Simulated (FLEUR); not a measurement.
# free-standing square Ni monolayer, spacing 2.629 A: anisotropy and exchange couplings by force theorems

Wanted: anisotropy and exchange couplings for free-standing square Ni monolayer, spacing 2.629 A, with the cost of each step.

Program: FLEUR MaX-R8.1. Level of theory: LDA (VWN); all-electron FLAPW film, Dirac cores, scalar-relativistic bands. Results are calculated unless marked as measured.

## 1. Starting point

The cell holds 1 atom: 1 Ni. Its edges and angles: a = 2.629 Å, b = 2.629 Å, c = 14.000 Å, α = 90.0°, β = 90.0°, γ = 90.0°. Model lattice. Vacuum lies along c.

As a file:

```xyz
1
Lattice="2.6290 0.0000 0.0000 0.0000 2.6290 0.0000 0.0000 0.0000 14.0000" Properties=species:S:1:pos:R:3
Ni    0.0000    0.0000    7.0000
```

## 2. Self-consistent state

The force theorems are single passes in this state's potential, so it has to be converged first.

No symmetry is used, so that later steps may turn the spins freely; k and −k are joined. FLEUR takes the sheet as a true film: the images along c are dropped, heights are typed in bohr, and the vacuum on both sides is semi-infinite. inpgen writes inp.xml from crystal.txt; cutoffs, mixing, functional, smearing and local orbitals are then set in the file. The k list scf (kpts.xml, not shown) is a Γ-centred 12×12×1 mesh; where the ranks do not divide the number of points, some are split in two of half the weight.

inp.xml reads:

```
<?xml version="1.0" encoding="UTF-8" standalone="no"?>
<fleurInput fleurInputVersion="0.39">
   <comment>
      Ni
   </comment>
   <calculationSetup>
      <cutoffs Kmax="3.6" Gmax="10.8" GmaxXC="10.8" numbands="0"/>
      <scfLoop itmax="120" minDistance="0.00002" maxIterBroyd="15" imix="Anderson" alpha="0.03" precondParam="0.0" spinf="2.0" sdNocoIR="T"/>
      <coreElectrons ctail="F" frcor="F" kcrel="0" coretail_lmax="0"/>
      <xcFunctional name="vwn" relativisticCorrections="F"/>
      <magnetism jspins="2" l_noco="F" l_ss="F">
         <qss>0.0 0.0 0.0</qss>
         <mtNocoParams l_mperp="F" l_mtNocoPot="F" l_relaxSQA="F" mag_mixing_scheme="0" mix_RelaxWeightOffD="1.0" l_constrained="F" mix_constr="1.0"/>
         <sourceFreeMag l_sourceFree="F" l_scaleMag="F" mag_scale="1.0"/>
      </magnetism>
      <soc l_soc="F" theta="0.0" phi="0.0" spav="F"/>
      <expertModes spex="0" secvar="F"/>
      <geometryOptimization l_f="F" forcealpha="1.0" forcemix="BFGS" epsdisp="0.00001" epsforce="0.00001"/>
      <ldaU l_linMix="F" mixParam="0.05" spinf="1.0"/>
   </calculationSetup>
   <cell>
      <bzIntegration valenceElectrons="18.0" mode="hist" fermiSmearingEnergy="0.00183747">
         <kPointListSelection listName="scf"/>
         <xi:include xmlns:xi="http://www.w3.org/2001/XInclude" href="kpts.xml"> </xi:include>
      </bzIntegration>
      <xi:include xmlns:xi="http://www.w3.org/2001/XInclude" href="sym.xml"> </xi:include>
      <filmLattice scale="1.0" dVac="5.52" dTilda="8.02">
         <bravaisMatrixFilm>
            <row-1>    4.9680899815733994     0.0000000000000000</row-1>
            <row-2>    0.0000000000000000     4.9680899815733994</row-2>
         </bravaisMatrixFilm>
         <vacuumEnergyParameters vacuum="1" spinUp="-.25" spinDown="-.25"/>
         <vacuumEnergyParameters vacuum="2" spinUp="-.25" spinDown="-.25"/>
      </filmLattice>
   </cell>
   <atomSpecies>
      <species name="Nickel (Ni1.000" element="Ni" atomicNumber="28">
         <mtSphere radius="2.36" gridPoints="781" logIncrement="0.016"/>
         <atomicCutoffs lmax="8" lnonsphr="6"/>
         <electronConfig flipSpins="F">
            <coreConfig>(1s1/2) (2s1/2) (2p1/2) (2p3/2)</coreConfig>
            <valenceConfig>(3s1/2) (3p1/2) (3p3/2) (4s1/2) (3d3/2) (3d5/2)</valenceConfig>
            <stateOccupation state="(3d3/2)" spinUp="1.6" spinDown="1.6"/>
            <stateOccupation state="(3d5/2)" spinUp="2.9" spinDown="1.9"/>
         </electronConfig>
         <energyParameters s="4" p="4" d="3" f="4"/>
         <lo type="SCLO" l="0" n="3" eDeriv="0"/>
         <lo type="SCLO" l="1" n="3" eDeriv="0"/>
      </species>
   </atomSpecies>
   <atomGroups>
      <atomGroup species="Nickel (Ni1.000">
         <filmPos label="                   1">.0000000000 .0000000000 .0000000000</filmPos>
         <force calculate="T" relaxXYZ="TTT"/>
         <nocoParams  alpha="0.0" beta="0.0"/>
      </atomGroup>
   </atomGroups>
   <output dos="F" band="F" slice="F">
      <bandDOS minEnergy="-.5*Htr" maxEnergy="0.5*Htr" sigma="0.015" storeEVData="T"/>
      <plotting iplot="0" polar="F">
         <plot TwoD="T" vec1="  1.0  0.0  0.0" vec2="  0.0  1.0  0.0" vec3="  0.0  0.0  1.0" zero="  0.0  0.0 -0.5" file="plot"/>
      </plotting>
      <moessbauerParams electricFieldGradient="F" isomerShift="F" coreHyperfine="F" valenceHyperfine="F"/>
   </output>
</fleurInput>
```

crystal.txt reads:

```
Ni
&input film=T cartesian=F /
2.62900000000  0.00000000000  0.00000000000
0.00000000000  2.62900000000  0.00000000000
0.00000000000  0.00000000000  1.00000000000
1.8897261246
1.0 1.0 1.0

1
28 0.00000000000  0.00000000000  0.00000000000 : 1.000

&kpt div1=12 div2=12 div3=1 gamma=T /
```

Command:

```console
> OMP_NUM_THREADS=1 inpgen -f crystal.txt -nosym -noco > inpgen.log  # inp.xml is then edited as shown
> OMP_NUM_THREADS=1 mpirun -n 4 fleur_MPI > fleur.log
```

Output:

```text
Welcome to FLEUR        (www.flapw.de)
      MaX-Release 8.1          (www.max-centre.eu)

 ========== k-point set info ==========
 Selected k-point list: scf
 k-point list type: mesh
 0 x 0 x 0
 Number of k points: 76

 ------------Calculation Setup---------------------------
 Number of MPI-tasks      :            4
 Number of PE/node        :            4
 Number of OMP-threads    :            1
 k-points in parallel     :            4
 pe's per k-point         :            1
 No of k-point loops      :           19
 Eigenvalue solver        :       lapack
 Number of basis functions:          172
 Approximate size of matrices (H+S) per k-point:         0.001 GB
 --------------------------------------------------------
 Complex matrix made real
 Complex matrix made real
 Iteration:     1   Distance:      29.68581324 me/bohr^3
 Iteration:     2   Distance:      23.93002377 me/bohr^3
 Iteration:     3   Distance:       8.06148371 me/bohr^3
 Iteration:     4   Distance:       8.32741213 me/bohr^3
 Iteration:     5   Distance:       4.15047594 me/bohr^3
 Iteration:     6   Distance:       2.30817040 me/bohr^3
 Iteration:     7   Distance:       1.86679342 me/bohr^3
 Iteration:     8   Distance:       0.67622975 me/bohr^3
 Iteration:     9   Distance:       0.59769935 me/bohr^3
 Iteration:    10   Distance:       0.37255427 me/bohr^3
 Iteration:    11   Distance:       0.08569585 me/bohr^3
 Iteration:    12   Distance:       0.08673510 me/bohr^3
 Iteration:    13   Distance:       0.03801126 me/bohr^3
 Iteration:    14   Distance:       0.01387922 me/bohr^3
 Iteration:    15   Distance:       0.00483450 me/bohr^3
 Iteration:    16   Distance:       0.00450406 me/bohr^3
 Iteration:    17   Distance:       0.00126805 me/bohr^3
 Iteration:    18   Distance:       0.00103461 me/bohr^3
 Iteration:    19   Distance:       0.00026684 me/bohr^3
 Iteration:    20   Distance:       0.00022223 me/bohr^3
 Iteration:    21   Distance:       0.00007420 me/bohr^3
 Iteration:    22   Distance:       0.00001177 me/bohr^3

 ********************************************************************
 Run finished successfully
 Stop message:
   all done
 ********************************************************************

--- out.xml (last complete iteration) ---
<iteration numberForCurrentRun="   22" overallNumber="   22">
         <energyParameters units="Htr">
            <atomicEP atomType="1" spin="1" branch="4s" branchLowest="-3.95" branchHighest="1.00" value="-0.2539190893"/>
            <atomicEP atomType="1" spin="1" branch="4p" branchLowest="-2.51" branchHighest="1.58" value="-0.0983736902"/>
            <atomicEP atomType="1" spin="1" branch="3d" branchLowest="-9.99" branchHighest="-0.17" value="-0.2500375945"/>
            <atomicEP atomType="1" spin="1" branch="4f" branchLowest="-9.99" branchHighest="2.95" value="0.2318425409"/>
            <loAtomicEP atomType="1" spin="1" branch="3s" branchLowest="-35.88" branchHighest="-3.95" value="-3.9566880213"/>
            <loAtomicEP atomType="1" spin="1" branch="3p" branchLowest="-30.89" branchHighest="-2.51" value="-2.5176518734"/>
            <vacuumEP vacuum="1" spin="1" vzIR="-0.2283095462" vzInf="-0.0000234857" value="-0.2500234857"/>
            <vacuumEP vacuum="2" spin="1" vzIR="-0.2283095462" vzInf="-0.0000234857" value="-0.2500234857"/>
            <atomicEP atomType="1" spin="2" branch="4s" branchLowest="-3.91" branchHighest="1.02" value="-0.2495967666"/>
            <atomicEP atomType="1" spin="2" branch="4p" branchLowest="-2.47" branchHighest="1.60" value="-0.0961384286"/>
            <atomicEP atomType="1" spin="2" branch="3d" branchLowest="-9.99" branchHighest="-0.13" value="-0.2173477903"/>
            <atomicEP atomType="1" spin="2" branch="4f" branchLowest="-9.99" branchHighest="2.97" value="0.2326364331"/>
            <loAtomicEP atomType="1" spin="2" branch="3s" branchLowest="-35.86" branchHighest="-3.91" value="-3.9157040510"/>
            <loAtomicEP atomType="1" spin="2" branch="3p" branchLowest="-30.87" branchHighest="-2.47" value="-2.4778731349"/>
            <vacuumEP vacuum="1" spin="2" vzIR="-0.2306389567" vzInf="-0.0000234857" value="-0.2500234857"/>
            <vacuumEP vacuum="2" spin="2" vzIR="-0.2306389567" vzInf="-0.0000234857" value="-0.2500234857"/>
         </energyParameters>
         <bandgap value="-0.0000000002" units="eV"/>
         <sumValenceSingleParticleEnergies value="-25.2973421617" units="Htr"/>
         <FermiEnergy value="-0.1998019076" units="Htr"/>
         <valenceDensity>
            <mtCharges spin="1">
               <mtCharge atomType="1" total="8.9104011" s="1.2123164" p="3.0587343" d="4.6352423" f="0.0030085"/>
            </mtCharges>
            <mtCharges spin="2">
               <mtCharge atomType="1" total="7.9219497" s="1.2064393" p="3.0636568" d="3.6478691" f="0.0029542"/>
            </mtCharges>
            <spinDependentCharge spin="1" total="9.4789972" interstitial="0.4921056" mtSpheres="8.9104011" vacuum1="0.0382452" vacuum2="0.0382452"/>
            <spinDependentCharge spin="2" total="8.5210030" interstitial="0.5136859" mtSpheres="7.9219497" vacuum1="0.0426837" vacuum2="0.0426837"/>
            <totalCharge value="18.0000002042"/>
         </valenceDensity>
         <coreStates atomType="     1" atomicNumber=" 28" spin="1" kinEnergy="    675.2953832504" eigValSum="   -429.5444929400" lostElectrons=" 0.000000">
            <state n="1" l="0" j="0.5" energy="-300.9811144297" weight="1.0000000000"/>
            <state n="2" l="0" j="0.5" energy="-35.8785413685" weight="1.0000000000"/>
            <state n="2" l="1" j="0.5" energy="-31.3222357776" weight="1.0000000000"/>
            <state n="2" l="1" j="1.5" energy="-30.6813006821" weight="2.0000000000"/>
         </coreStates>
         <coreStates atomType="     1" atomicNumber=" 28" spin="2" kinEnergy="    675.4866819997" eigValSum="   -429.4709535367" lostElectrons=" 0.000000">
            <state n="1" l="0" j="0.5" energy="-300.9808531855" weight="1.0000000000"/>
            <state n="2" l="0" j="0.5" energy="-35.8564042909" weight="1.0000000000"/>
            <state n="2" l="1" j="0.5" energy="-31.3055185354" weight="1.0000000000"/>
            <state n="2" l="1" j="1.5" energy="-30.6640887624" weight="2.0000000000"/>
         </coreStates>
         <allElectronCharges>
            <spinDependentCharge spin="1" total="14.4789972" interstitial="0.4921056" mtSpheres="13.9104011" vacuum1="0.0382452" vacuum2="0.0382452"/>
            <spinDependentCharge spin="2" total="13.5210030" interstitial="0.5136859" mtSpheres="12.9219497" vacuum1="0.0426837" vacuum2="0.0426837"/>
            <totalCharge value="28.0000002043"/>
         </allElectronCharges>
         <magneticMomentsInMTSpheres units="muBohr">
            <globalMagMoment atomType="1" vec="0.00000   0.00000   0.98845"/>
            <localMagMoment atomType="1" vec="0.00000   0.00000   0.98845"/>
         </magneticMomentsInMTSpheres>
         <moessbauerParams unitsHFF="kG" unitsIS="e/bohr^3" unitsEFG="Htr/bohr^2">
         </moessbauerParams>
         <totalEnergy value="    -1518.3074717193" units="Htr">
            <sumOfEigenvalues value="     -884.3127886384">
               <coreElectrons value="-859.0154464767"/>
               <valenceElectrons value="-25.2973421617"/>
            </sumOfEigenvalues>
            <densityCoulombPotentialIntegral value="-2345.1583246585"/>
            <densityEffectivePotentialIntegral value="-2425.9154120509"/>
            <chargeDenXCDenIntegral value="-60.9983602968"/>
            <FockExchangeEnergyValence value="0.0000000000"/>
            <FockExchangeEnergyCore value="0.0000000000"/>
            <atomTypeDependentContributions atomType="1">
               <electronNucleiInteractionDifferentMTs value="1821.4069179627"/>
               <MadelungTerm value="-4.9256545431"/>
            </atomTypeDependentContributions>
            <tkbTimesEntropy value="0.0012177619"/>
            <freeEnergy value="-1518.3086894812"/>
            <extrapolationTo0K value="-1518.3080806002"/>
         </totalEnergy>
         <densityConvergence units="me/bohr^3">
            <chargeDensity spin="1" distance="0.0000021709"/>
            <chargeDensity spin="2" distance="0.0000110940"/>
            <overallChargeDensity distance="0.0000108166"/>
            <spinDensity distance="0.0000117721"/>
         </densityConvergence>
      </iteration>
```

It took 40 s on 4 MPI ranks of Arm Neoverse N1, shared host; peak memory 0.49 GiB.

Numbers from this step:

```yaml
free_energy: -41315.2842 eV
magnetization: 0.958 μB
final_state: ferromagnetic
largest_moment: 0.9885 μB
```

After 22 cycles the largest moment stands at 0.988 μB.

## 3. Energy against the direction of the moments, rung 1

Anisotropy is a small difference, so it is taken from sums over occupied states at a frozen potential, where most errors cancel.

One pass with spin–orbit coupling for each direction, from the saved density. Inversion lets half of the mesh serve, which the program's warning doesn't know. The k list mae (kpts.xml, not shown) is a Γ-centred 9×9×1 mesh.

Edit inp.xml of step 2 so:

```diff
@@ -6,4 +6,4 @@
    <calculationSetup>
-      <cutoffs Kmax="3.6" Gmax="10.8" GmaxXC="10.8" numbands="0"/>
-      <scfLoop itmax="120" minDistance="0.00002" maxIterBroyd="15" imix="Anderson" alpha="0.03" precondParam="0.0" spinf="2.0" sdNocoIR="T"/>
+      <cutoffs Kmax="3.6" Gmax="10.8" GmaxXC="10.8" numbands="42"/>
+      <scfLoop itmax="1" minDistance="0.00002" maxIterBroyd="15" imix="Anderson" alpha="0.03" precondParam="0.0" spinf="2.0" sdNocoIR="T"/>
       <coreElectrons ctail="F" frcor="F" kcrel="0" coretail_lmax="0"/>
@@ -15,3 +15,3 @@
       </magnetism>
-      <soc l_soc="F" theta="0.0" phi="0.0" spav="F"/>
+      <soc l_soc="T" theta="0.0" phi="0.0" spav="F"/>
       <expertModes spex="0" secvar="F"/>
@@ -22,3 +22,3 @@
       <bzIntegration valenceElectrons="18.0" mode="hist" fermiSmearingEnergy="0.00183747">
-         <kPointListSelection listName="scf"/>
+         <kPointListSelection listName="mae"/>
          <xi:include xmlns:xi="http://www.w3.org/2001/XInclude" href="kpts.xml"> </xi:include>
@@ -64,2 +64,5 @@
    </output>
+   <forceTheorem>
+      <MAE theta="0.0 1.5707963 1.5707963 0.7853982" phi="0.0 0.0 1.5707963 0.0"/>
+   </forceTheorem>
 </fleurInput>
```

Command:

```console
> OMP_NUM_THREADS=1 mpirun -n 4 fleur_MPI -warn_only > fleur.log
```

Output:

```text
[banner, memory and clock lines left out]
Welcome to FLEUR        (www.flapw.de)
      MaX-Release 8.1          (www.max-centre.eu)
************FLEUR-Warning*****************
Error message: k-point set is not compatible to missing time-reversal symmetry in calculation.
Error occurred in subroutine: gen_bz
Error from PE:0/4
Other PEs with error messages:
     1-k-point set is not compatible to missing time-reversal symmetry in calculation.
*****************************************
************FLEUR-Warning*****************
Error message: k-point set is not compatible to missing time-reversal symmetry in calculation.
Error occurred in subroutine: gen_bz
Error from PE:1/4
*****************************************

 ========== k-point set info ==========
 Selected k-point list: mae
 k-point list type: mesh
 0 x 0 x 0
 Number of k points: 44

 [... set-up left out ...]
 ********************************************************************
 Run finished successfully
 Stop message:
   Forcetheorem MAE
 ********************************************************************

--- out.xml (force theorem) ---
<Forcetheorem_MAE Angles="4" units="Htr">
            <Angle theta="0.0000000" phi="0.0000000" ev-sum="-25.298156638"/>
            <Angle theta="1.5707963" phi="0.0000000" ev-sum="-25.298247286"/>
            <Angle theta="1.5707963" phi="1.5707963" ev-sum="-25.298247286"/>
            <Angle theta="0.7853982" phi="0.0000000" ev-sum="-25.298202271"/>
         </Forcetheorem_MAE>
```

It took 4.6 s on 4 MPI ranks; peak memory 0.29 GiB.

Anisotropy energies, by row:

```tsv
axis	x	y	z	band energy less the first axis' (meV a cell)
z	0	0	1	0
x	1	0	0	-2.467
y	0	1	0	-2.467
45 degrees from z toward x	0.7071	0	0.7071	-1.242
```

Shape anisotropy is not in these numbers.

## 4. Energy against the direction of the moments, rung 2

A second rung shows how far the first can be trusted.

The k list mae (kpts.xml, not shown) is a Γ-centred 24×24×1 mesh.

inp.xml is that of step 3.

Output:

```text
[banner, memory and clock lines left out]
Welcome to FLEUR        (www.flapw.de)
      MaX-Release 8.1          (www.max-centre.eu)
************FLEUR-Warning*****************
Error message: k-point set is not compatible to missing time-reversal symmetry in calculation.
Error occurred in subroutine: gen_bz
Error from PE:0/4
Other PEs with error messages:
     1-k-point set is not compatible to missing time-reversal symmetry in calculation.
     2-k-point set is not compatible to missing time-reversal symmetry in calculation.
[...]
k-point list type: mesh
 0 x 0 x 0
 Number of k points: 292

 [... set-up left out ...]
 ********************************************************************
 Run finished successfully
 Stop message:
   Forcetheorem MAE
 ********************************************************************

--- out.xml (force theorem) ---
<Forcetheorem_MAE Angles="4" units="Htr">
            <Angle theta="0.0000000" phi="0.0000000" ev-sum="-25.298077832"/>
            <Angle theta="1.5707963" phi="0.0000000" ev-sum="-25.298165136"/>
            <Angle theta="1.5707963" phi="1.5707963" ev-sum="-25.298165136"/>
            <Angle theta="0.7853982" phi="0.0000000" ev-sum="-25.298121652"/>
         </Forcetheorem_MAE>
```

Run time: 20 s. Hardware: 4 MPI ranks; peak memory 0.41 GiB.

Anisotropy energies, by row:

```tsv
axis	x	y	z	band energy less the first axis' (meV a cell)
z	0	0	1	0
x	1	0	0	-2.376
y	0	1	0	-2.376
45 degrees from z toward x	0.7071	0	0.7071	-1.192
```

[end of part 1 of 2]

[Logs and program files are shortened in this print: banners, set-up blocks, solver, clock and traceback lines can be left out without a mark of their own.]

[Logs are printed without paths, hosts, clocks, repeated set-up lines and the standing remarks that a program may print on its own settings, such as how far it seeks lower states.]

[Hosts, paths, dates, database ids (printed as entryN), source tags and the programs' standing remarks are cut or masked in the printed files.]

[Where a cell is said to come from a database of computed structures, the database is the Materials Project.]
